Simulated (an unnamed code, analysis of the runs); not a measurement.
# Scatterers in a linear B chain, part 4 of 5

Which defect blocks the current most, and in which spin?

unnamed code; DFT PBE, plane waves, PAW; relaxation of a chain's period (the session's first sound run).

So far, transmission at the energy nearest the Fermi level, one spin: step 7 (transmission between the leads, 16 atoms, defect one B …) 1.50. Also absolute moment (μB): step 4 (relaxation of the scattering region, 16 atoms, spin …) 7.72.

### 8. Conductance and thermopower from T(E), 16 atoms

This step: Landauer integrals over the computed T(E), interpolated linearly between its energies (analysis of the runs above).

Conductance and thermopower are moments of T(E) over the thermal window; sliding the window along E stands for a gate that leaves T(E) rigid.

Numbers from this step:

* conductance at 300 K, interpolated from T(E): 1.496 G₀
* thermopower at 300 K: 1.013 μV/K
* Lorenz number over L0: 0.9945

T(E) held rigid; rough near sharp steps of T(E). Table of conductance at 300 K by shift of the leads' level:

shift of the leads' level (eV), log10 conductance at 300 K (G₀) and a bar from the least value:
```
    -1.00       -2.0 
    -0.90       -0.8 #################
    -0.80       -0.3 #######################
    -0.75       -0.2 #########################
    -0.65       -0.1 ###########################
    -0.55        0.0 ############################
    -0.45        0.1 #############################
    -0.35        0.1 #############################
    -0.25        0.2 ##############################
    -0.20        0.2 ##############################
    -0.10        0.2 ##############################
     0.00        0.2 ##############################
     0.10        0.2 ##############################
     0.20        0.2 ##############################
     0.30        0.1 #############################
     0.35        0.1 #############################
     0.45        0.1 #############################
     0.55        0.1 #############################
     0.65        0.1 #############################
     0.75        0.1 #############################
     0.85        0.1 #############################
     0.90        0.1 #############################
     1.00        0.1 #############################
     1.10        0.1 #############################
     1.20        0.1 #############################
     1.30        0.1 #############################
     1.40        0.1 #############################
     1.45        0.1 #############################
     1.55        0.1 ##############################
     1.65        0.2 ##############################
```

T(E) held rigid; rough near sharp steps of T(E). The thermopower at 300 K by shift of the leads' level:

```csv
shift of the leads' level (eV),thermopower at 300 K (μV/K)
-1.00,-354
-0.95,-214
-0.85,-71.9
-0.80,-47.2
-0.70,-26.1
-0.65,-20.8
-0.55,-13.6
-0.50,-11.0
-0.45,-8.87
-0.35,-5.44
-0.30,-4.08
-0.20,-1.88
-0.15,-0.991
-0.05,0.445
0.00,1.01
0.05,1.49
0.15,2.17
0.20,2.38
0.30,2.53
0.35,2.49
0.45,2.21
0.50,1.99
0.60,1.43
0.65,1.12
0.70,0.794
0.80,0.158
0.85,-0.140
0.95,-0.671
1.00,-0.895
1.10,-1.25
1.15,-1.38
1.20,-1.48
1.30,-1.59
1.35,-1.60
1.45,-1.57
1.50,-1.53
1.60,-1.42
1.65,-1.35
```

The two levels move by half the bias each and T(E) is held rigid. Current from the zero-bias T(E) against bias:

```csv
bias (V),current from the zero-bias T(E) (μA)
0.000,0
0.100,11.6
0.200,23.1
0.300,34.6
0.400,45.9
0.500,57.1
0.600,68.1
0.700,78.8
0.800,89.3
0.900,99.4
1.000,109
1.100,118
1.200,127
1.300,136
1.400,144
1.500,151
1.600,158
1.700,164
1.800,170
1.900,175
2.000,180
```

By hand, Mott's formula: S = −(π²k²T/3e) d ln T/dE, and π²k²T/3e = 7.33 μV/K × eV at 300 K. The computed T is 1.51 at -0.075 eV and 1.48 at +0.065 eV, so d ln T/dE ≈ -0.136 per eV and S ≈ 0.997 μV/K, against 1.01 from the integrals.

The thermopower is 1.01 μV/K. The Lorenz ratio is 0.99, where the Wiedemann-Franz law gives 1. Moving the level by up to 0.1 eV either way gives -0.22 to 1.9 μV/K.

### 9. Relaxation of the scattering region, 17 atoms, spin none, defect C set into the chain

This step: DFT PBE, plane waves, PAW; relaxation of a junction in a chain, ends held (unnamed code).

System of this step: linear B chain, C set into the chain. The cell holds 17 atoms: 16 B and 1 C. Its edges and angles: a = 7.500 Å, b = 7.500 Å, c = 26.262 Å, α = 90.0°, β = 90.0°, γ = 90.0°. Regions: held atoms, 8 atoms (8 B); free atoms, 9 atoms (8 B and 1 C). Vacuum lies along a and b. The structure's axis is c.

9 atoms at the defect are free to relax, while 8 stay where the perfect chain has them, so that the ends still repeat as a lead.

Input file input.yaml:

```yaml
crystal:
  lattice:
    - [7.5, 0.0, 0.0]
    - [0.0, 7.5, 0.0]
    - [0.0, 0.0, 26.2623607315]
  atoms:
    - { symbol: B, position: [0.5, 0.5, 0.0] }
    - { symbol: B, position: [0.5, 0.5, 0.058983561] }
    - { symbol: B, position: [0.5, 0.5, 0.117967121] }
    - { symbol: B, position: [0.5, 0.5, 0.176950682] }
    - { symbol: B, position: [0.5, 0.5, 0.235934242] }
    - { symbol: B, position: [0.5, 0.5, 0.294917803] }
    - { symbol: B, position: [0.5, 0.5, 0.353901364] }
    - { symbol: B, position: [0.5, 0.5, 0.412884924] }
    - { symbol: B, position: [0.5, 0.5, 0.471868485] }
    - { symbol: B, position: [0.5, 0.5, 0.587115076] }
    - { symbol: B, position: [0.5, 0.5, 0.646098636] }
    - { symbol: B, position: [0.5, 0.5, 0.705082197] }
    - { symbol: B, position: [0.5, 0.5, 0.764065758] }
    - { symbol: B, position: [0.5, 0.5, 0.823049318] }
    - { symbol: B, position: [0.5, 0.5, 0.882032879] }
    - { symbol: B, position: [0.5, 0.5, 0.941016439] }
    - { symbol: C, position: [0.5, 0.5, 0.529745993] }
kpoints:
  mp_grid: { grid: [1, 1, 3] }
scf:
  occupations: { method: fermi_dirac, width: 0.05 }
hamiltonian:
  xc: pbe
relax:
  constraints: [{ sites: [0, 1, 2, 3, 12, 13, 14, 15] }]
  f_tol: 0.03
  max_steps: 40
```

Started as:

```
dft run input.yaml --threads 4 --pin off --max-ram 8192MiB --backend cpu --events-out ev --progress --plain --runs-dir out
```

Numbers of over 12 decimals in the logs are rounded to 6 here.

The program printed:

```text
[...]
Crystal: 17 atoms, lattice volume = 1477.258 Å³
Basis set: ecut = 420 eV, 28919 PW (Γ), exchange–correlation on 108×108×360 points (8 copies of the dense FFT grid, shifted against one another)
Bands: 43, of which v1, the nominal top of the filled ones, is band 26 counted from 1 (25 counted from 0)
Symmetry: 8 space group operations
[...]
k-points: 2 of 3 (time reversal used)
[...]
SCF iter   1: F=—  HF=-2717.831691 eV  |F-HF|=—  |Δ(HF+E_count)|=         —  Δρ=3.22e-3  dr2=2.12e-1  ethr=1.77e-3  ⟨swp⟩=5.0  Hψ=356  notcnv=0  defer=8
[...]
SCF iter   6: F=-2717.856819 eV  HF=-2717.856821 eV  |F-HF|=1.29e-6  |Δ(HF+E_count)|=   8.51e-7  Δρ=7.61e-6  dr2=1.83e-6  ethr=4.11e-8  ⟨swp⟩=3.0  Hψ=280  notcnv=0
SCF 1 converged in 6 iterations: F = -2717.856819 eV  dr2 = 1.83e-6
[...]
relax step   1: F+E_penalty+E_count = -2717.85681927 eV  Δ(F+E_penalty+E_count) = +0.000e0 eV  max|allowed force component| = 4.725e0 eV/Å  Δτ_max = 0.0000 Å  (6 SCF iters, dr2 threshold 2.25e-5 eV, accepted)
[...]
SCF iter   6: F=-2718.341223 eV  HF=-2718.341243 eV  |F-HF|=1.94e-5  |Δ(HF+E_count)|=   3.58e-6  Δρ=1.97e-5  dr2=2.51e-5  ethr=1.92e-7  ⟨swp⟩=2.5  Hψ=280  notcnv=0
SCF 2 converged in 6 iterations: F = -2718.341223 eV  dr2 = 2.51e-5
[...]
relax step   2: F+E_penalty+E_count = -2718.34122339 eV  Δ(F+E_penalty+E_count) = -4.844e-1 eV  max|allowed force component| = 1.801e0 eV/Å  Δτ_max = 0.0992 Å  (6 SCF iters, dr2 threshold 1.00e-4 eV, accepted)
[...]
SCF iter   5: F=-2718.394912 eV  HF=-2718.394973 eV  |F-HF|=6.17e-5  |Δ(HF+E_count)|=   5.11e-5  Δρ=3.67e-5  dr2=7.62e-5  ethr=1.92e-7  ⟨swp⟩=3.5  Hψ=305  notcnv=0
SCF 3 converged in 5 iterations: F = -2718.394912 eV  dr2 = 7.62e-5
[...]
relax step   3: F+E_penalty+E_count = -2718.39491157 eV  Δ(F+E_penalty+E_count) = -5.369e-2 eV  max|allowed force component| = 3.035e-1 eV/Å  Δτ_max = 0.0479 Å  (5 SCF iters, dr2 threshold 1.00e-4 eV, accepted)
[...]
relax step   4: F+E_penalty+E_count = -2718.39711195 eV  Δ(F+E_penalty+E_count) = -2.200e-3 eV  max|allowed force component| = 7.617e-3 eV/Å  Δτ_max = 0.0083 Å  (5 SCF iters, dr2 threshold 5.76e-6 eV, accepted)
[...]
SCF iter   4: F=-2718.397113 eV  HF=-2718.397113 eV  |F-HF|=3.05e-9  |Δ(HF+E_count)|=   5.24e-9  Δρ=3.22e-7  dr2=4.34e-9  ethr=1.92e-10  ⟨swp⟩=4.0  Hψ=254  notcnv=0
SCF 5 converged in 4 iterations: F = -2718.397113 eV  dr2 = 4.34e-9
relax step   5: F+E_penalty+E_count = -2718.39711332 eV  Δ(F+E_penalty+E_count) = -1.369e-6 eV  max|allowed force component| = 7.206e-3 eV/Å  Δτ_max = 0.0000 Å  (4 SCF iters, accepted)
[...]
SCF converged after 4 iterations
Free energy (F): -2718.397113 eV
[...]
Internal energy: -2718.306611 eV  (E = F + TS)
E sigma→0 (E₀):  -2718.351862 eV
Entropy (-TS):   -0.090503 eV (-5.324 meV/atom)
Fermi energy:    -4.490556 eV
[...]
--- Forces (eV/Å), atoms counted from 1 ---
  atom   1  B     -0.00000000     0.00000000    -0.04560180
  atom   2  B     -0.00000000     0.00000000     0.07942782
  atom   3  B      0.00000000     0.00000000     0.00764022
  atom   4  B     -0.00000000     0.00000000     0.64312513
  atom   5  B      0.00000000     0.00000000    -0.00243549
  atom   6  B      0.00000000     0.00000000    -0.00424951
  atom   7  B     -0.00000000     0.00000000     0.00417691
  atom   8  B      0.00000000     0.00000000     0.00501276
  atom   9  B      0.00000000     0.00000000    -0.00281918
  atom  10  B      0.00000000     0.00000000    -0.00351714
  atom  11  B     -0.00000000     0.00000000    -0.00278233
  atom  12  B      0.00000000     0.00000000    -0.00720581
  atom  13  B     -0.00000000     0.00000000    -0.70681071
  atom  14  B      0.00000000     0.00000000    -0.05472519
  atom  15  B     -0.00000000     0.00000000     0.09344743
  atom  16  B      0.00000000     0.00000000    -0.00833322
  atom  17  C     -0.00000000     0.00000000     0.00565829
  max |Σ_I F_I| component: 8.18e-6 eV/Å
--- Band table (eV) ---
  k-point 0: bands = [... 22 lower, -5.2305, -4.7836, -4.7836, -4.6515, -4.6515, -3.8086, -3.8086, -3.5952, ... 13 higher]
  k-point 1: bands = [... 22 lower, -5.1641, -4.9412, -4.9412, -4.4409, -4.4409, -4.0808, -4.0808, -3.2813, ... 13 higher]
--- Relaxed structure (5 steps of the walk, 5 accepted, 0 SCFs on fresh bases) ---
  F+E_penalty+E_count = -2718.39711332 eV   max|allowed force component| = 7.206e-3 eV/Å
  atoms:
    - { symbol: B, position: [0.5, 0.5, 0.0] }
    - { symbol: B, position: [0.5, 0.5, 0.058984] }
    - { symbol: B, position: [0.5, 0.5, 0.117967] }
    - { symbol: B, position: [0.5, 0.5, 0.176951] }
    - { symbol: B, position: [0.5, 0.5, 0.237054] }
    - { symbol: B, position: [0.5, 0.5, 0.297060] }
    - { symbol: B, position: [0.5, 0.5, 0.356573] }
    - { symbol: B, position: [0.5, 0.5, 0.416382] }
    - { symbol: B, position: [0.5, 0.5, 0.477184] }
    - { symbol: B, position: [0.5, 0.5, 0.583855] }
    - { symbol: B, position: [0.5, 0.5, 0.644643] }
    - { symbol: B, position: [0.5, 0.5, 0.704498] }
    - { symbol: B, position: [0.5, 0.5, 0.764065758] }
    - { symbol: B, position: [0.5, 0.5, 0.823049] }
    - { symbol: B, position: [0.5, 0.5, 0.882033] }
    - { symbol: B, position: [0.5, 0.5, 0.941016] }
    - { symbol: C, position: [0.5, 0.5, 0.530520] }
```

It took 11 s on 4 threads of Intel Xeon Platinum 8488C (Sapphire Rapids), shared host; peak memory 1.2 GiB.

The steps of the relaxation:

```csv
step,energy less that of the first step (eV),largest force component (eV/Å)
1,0.0000,4.7249
2,-0.4844,1.8010
3,-0.5381,0.3035
4,-0.5403,0.0076
5,-0.5403,0.0072
```

The run keeps the 8 symmetry operations that it works with, so distortions that break them were not tested.

The atoms that moved most (Å):

```csv
atom,dx,dy,dz,length
B9,0.000,0.000,0.140,0.140
B8,0.000,0.000,0.092,0.092
B10,0.000,0.000,-0.086,0.086
B7,0.000,0.000,0.070,0.070
B6,0.000,0.000,0.056,0.056
B11,0.000,0.000,-0.038,0.038
B5,0.000,0.000,0.029,0.029
C17,0.000,0.000,0.020,0.020
```

This step gave:

```yaml
energy_at_zero_smearing: -2718.3519 eV
```

The largest force component on a free atom ends at 0.007 eV/Å, under the limit of 0.03. C ends nearest to B at 1.40 Å and B at 1.40 Å.

### 10. Transmission, 17 atoms, defect C set into the chain

This step: DFT PBE, plane waves, PAW; transmission of a junction in a chain (unnamed code).

The transmission is computed for this geometry in the same way.

Input file input.yaml:

```yaml
crystal:
  lattice:
    - [7.5, 0.0, 0.0]
    - [0.0, 7.5, 0.0]
    - [0.0, 0.0, 26.2623607315]
  atoms:
    - { symbol: B, position: [0.5, 0.5, 0.0] }
    - { symbol: B, position: [0.5, 0.5, 0.058983561] }
    - { symbol: B, position: [0.5, 0.5, 0.117967121] }
    - { symbol: B, position: [0.5, 0.5, 0.176950682] }
    - { symbol: B, position: [0.5, 0.5, 0.2370536253] }
    - { symbol: B, position: [0.5, 0.5, 0.2970602011] }
    - { symbol: B, position: [0.5, 0.5, 0.35657257] }
    - { symbol: B, position: [0.5, 0.5, 0.4163820038] }
    - { symbol: B, position: [0.5, 0.5, 0.4771842141] }
    - { symbol: B, position: [0.5, 0.5, 0.5838545927] }
    - { symbol: B, position: [0.5, 0.5, 0.6446432359] }
    - { symbol: B, position: [0.5, 0.5, 0.7044975473] }
    - { symbol: B, position: [0.5, 0.5, 0.764065758] }
    - { symbol: B, position: [0.5, 0.5, 0.823049318] }
    - { symbol: B, position: [0.5, 0.5, 0.882032879] }
    - { symbol: B, position: [0.5, 0.5, 0.941016439] }
    - { symbol: C, position: [0.5, 0.5, 0.530519654] }
kpoints:
  mp_grid: { grid: [1, 1, 5] }
scf:
  occupations: { method: fermi_dirac, width: 0.05 }
hamiltonian:
  xc: pbe
output:
  transmission:
    e_range: [-2, 2]
    de: 0.035
    kmesh: [1, 1]
    reduced_basis: true
    leads: [[15, 0]]
  dos: { projected: true, e_range: [-4, 3] }
  write_potential: true
  write_density: true
  volumetric_format: npy
```

The program printed:

```text
[...]
Crystal: 17 atoms, lattice volume = 1477.258 Å³
Basis set: ecut = 420 eV, 28919 PW (Γ)
Bands: 43, of which v1, the nominal top of the filled ones, is band 26 counted from 1 (25 counted from 0)
Symmetry: 8 space group operations
[...]
k-points: 3 of 5 (time reversal used)
[...]
SCF iter   1: F=—  HF=-2718.393049 eV  |F-HF|=—  |Δ(HF+E_count)|=         —  Δρ=3.37e-3  dr2=3.73e-1  ethr=1.77e-3  ⟨swp⟩=5.0  Hψ=539  notcnv=0  defer=10
[...]
SCF iter   8: F=-2718.399839 eV  HF=-2718.399839 eV  |F-HF|=4.12e-8  |Δ(HF+E_count)|=   1.57e-7  Δρ=1.75e-6  dr2=8.79e-8  ethr=1.92e-10  ⟨swp⟩=24.7  Hψ=1063  notcnv=0
SCF 1 converged in 8 iterations: F = -2718.399839 eV  dr2 = 8.79e-8
[...]
transmission: 33 of 198 steps passed
transmission: 66 of 198 steps passed
[...]
transmission: 198 of 198 steps passed
[...]
SCF converged after 8 iterations
Free energy (F): -2718.399839 eV
[...]
Internal energy: -2718.315740 eV  (E = F + TS)
E sigma→0 (E₀):  -2718.357790 eV
Entropy (-TS):   -0.084100 eV (-4.947 meV/atom)
Fermi energy:    -4.506906 eV
[...]
--- Band table (eV) ---
  k-point 0: bands = [... 22 lower, -5.2306, -4.7834, -4.7834, -4.6522, -4.6522, -3.8086, -3.8086, -3.5951, ... 13 higher]
  k-point 1: bands = [... 22 lower, -5.2022, -4.8703, -4.8703, -4.5464, -4.5464, -3.9520, -3.9520, -3.4362, ... 13 higher]
  k-point 2: bands = [... 22 lower, -5.1460, -4.9690, -4.9690, -4.3914, -4.3914, -4.1378, -4.1378, -3.2080, ... 13 higher]
--- Transmission ---
  basis      : 497 plane waves across, 33 finite elements along
  points     : 1, standing for a mesh of 1 x 1
[...]
filled         : 6.4 meV under the level at which it is neutral
    channels       : 2.000000e0 a spin
[...]
junction   : crystal 0 to crystal 0, -0.20 to 24.51 Å
    transmission   : 1.555597e0 a spin
[...]
conductance    : 2.1403e14 S/m² at 300 K (2.1401e14 on every other energy)
[...]
resistance     : 1.0425e-3 Ω µm² beyond half of each lead's own
```

Run time: 14 s. Hardware: 4 threads; peak memory 1.4 GiB; 51 s of CPU time.

This step gave:

- energy at zero smearing: -2718.3578 eV
- transmission at the energy nearest the Fermi level, one spin: 1.556
- step of the lead's Hamiltonian: 23.3 meV
- conductance of the junction: 1.554 G₀

Transmission, one spin against energy, zero at the Fermi level:

```csv
energy (eV),"transmission, one spin"
-2.000,0
-1.790,0
-1.615,0
-1.405,0
-1.195,0
-0.985,0
-0.810,0.340
-0.600,0.893
-0.390,1.32
-0.215,1.50
-0.005,1.56
0.205,1.53
0.415,1.49
0.590,1.47
0.800,1.47
1.010,1.49
1.185,1.50
1.395,1.52
1.605,1.55
1.815,1.57
```

Open channels of the lead, one spin against energy, zero at the Fermi level:

```csv
energy (eV),"open channels of the lead, one spin"
-0.985,0
-0.810,2
-0.600,2
-0.390,2
-0.215,2
-0.005,2
0.205,2
0.415,2
0.590,2
0.800,2
1.010,2
1.185,2
1.395,2
1.605,2
1.815,2
```

Projected DOS an atom over height of the atomic layer and energy from the Fermi level.  broadened by a Gaussian of 0.15 eV, since few k-points sample the long cell.

Ten even steps from '0' (0.00 states/eV) to '9' (4.03 states/eV), each cell a mean:
```
00100001000100001
00101101000101101
00100001000100001
11011011000110110
11011011000110110
00110011000110011
11110122000221011
22111222000122111
22223321000123322
33332210000012333
00000000000000000
00000000131000000
00000001494100000
00000000131000000
00000000000000000
00000000000000000
11111100000001111
00011110000011110
11000110000011000
00000000000000000
00110001000100010
00000000000000000
```
Columns: height of the atomic layer (Å) from 0 to 24.7 (not evenly spaced); rows upwards: energy from the Fermi level (eV) from -3.98 to 1.47.

The conductance is 1.55 G₀, with 2 channels a spin open in the lead. The lead's Hamiltonian steps by 23.3 meV, which the program lets pass, though it counts in the error estimate.

(Continued in part 5 of 5.)

[Logs are printed without paths, hosts, clocks, repeated set-up lines and the standing remarks that a program may print on its own settings, such as how far it seeks lower states.]

[Hosts, paths, dates, database ids (printed as entryN), source tags and the programs' standing remarks are cut or masked in the printed files.]
